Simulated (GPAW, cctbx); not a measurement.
# Reading charge transfer from structure factors

SrMnSiH, P3m1 (no. 156), a = 4.2408 Å, b = 4.2408 Å, c = 4.8278 Å, α = 90.00°, β = 90.00°, γ = 120.00°.

```csv
atom,mult.,x,y,z
Sr1,1,0,0,0.9990
Mn1,1,2/3,1/3,0.4754
Si1,1,1/3,2/3,0.5223
H1,1,2/3,1/3,0.1239
```

The cell comes from substitution in a known structure type and wasn't matched to any measured phase.

Absolute values of the static structure factors of the conventional cell from DFT (PBE, GPAW) against free spherical atoms, in electrons:

| hkl | d (Å) | free atoms | crystal |
| --- | --- | --- | --- |
| 001 | 4.828 | 2.21 | 2.23 |
| 100 | 3.673 | 18.76 | 18.70 |
| 101 | 2.923 | 50.69 | 50.88 |
| 1 0 -1 | 2.923 | 42.79 | 42.67 |
| 002 | 2.414 | 56.76 | 56.79 |
| 110 | 2.120 | 55.61 | 55.60 |
| 102 | 2.017 | 10.84 | 11.04 |
| 1 0 -2 | 2.017 | 23.17 | 23.06 |
| 111 | 1.941 | 2.68 | 2.95 |
| 200 | 1.836 | 15.96 | 16.17 |

**Question.** Which way does charge move, and which reflections show it best?

Project each element's phase sum on the total phase. At low angle |F| should rise if density moves to atoms that scatter in phase and fall if it moves to atoms that scatter against it.

| hkl | Sr in phase | Mn in phase | Si in phase | H in phase | change (e) | (%) |
| --- | --- | --- | --- | --- | --- | --- |
| 001 | +0.3 | -0.2 | -0.5 | +0.9 | +0.02 | +1.0 |
| 100 | +0.9 | 0.0 | -0.9 | 0.0 | -0.06 | -0.3 |
| 101 | +1.0 | +0.7 | +0.5 | +0.1 | +0.19 | +0.4 |
| 1 0 -1 | +1.0 | +0.6 | +0.2 | -1.0 | -0.11 | -0.3 |
| 002 | +1.0 | +1.0 | +0.9 | 0.0 | +0.04 | +0.1 |
| 110 | +1.0 | +1.0 | +1.0 | +1.0 | -0.01 | 0.0 |
| 102 | +0.8 | -0.2 | -1.0 | +1.0 | +0.20 | +1.8 |
| 1 0 -2 | +0.9 | +0.1 | -0.6 | -1.0 | -0.11 | -0.5 |

Low-angle reflections that set elements apart and change by more than 0.05 e: 100, 101, 1 0 -1, 102 and 1 0 -2. The real-space density gives Voronoi charges Sr +0.21, Mn +0.01, Si -0.16, H -0.06 e. The signs that these charges predict hold for 100, 1 0 -1 and 1 0 -2 and fail for 101 and 102, so the simple rule can't give the direction here. The reflections see the density near the nuclei and the atoms' change of size and shape; Voronoi cells count what crosses the midplanes.

Run times and hardware (SrMnSiH), on shared hosts:

| program | run | level | atoms | k-mesh | cutoff | hardware | wall time |
| --- | --- | --- | --- | --- | --- | --- | --- |
| GPAW | relaxation | PBE, spin-polarised | 4 | 5×5×4 | 670 eV | 4 MPI ranks of Intel Xeon Platinum 8488C (Sapphire Rapids) | 3.1 min |
| GPAW | SCF and density | PBE, spin-polarised | 4 | 6×6×5 | 550 eV | 4 MPI ranks of Intel Xeon Platinum 8488C (Sapphire Rapids) | 27 s |
| cctbx | structure factors | – | – | – | – | 1 thread of Intel Xeon Platinum 8488C (Sapphire Rapids) | 0.4 s |

Each time is that of one step. Some steps read the files of earlier runs, which need not all be listed here.

[Outputs are excerpts: Python notices, other lines and further rows are left out; steps that failed or that the build refused (PBEsol, TPSS) are not shown.]

[Logs are printed without paths, hosts, clocks, repeated set-up lines and the standing remarks that a program may print on its own settings, such as how far it seeks lower states.]
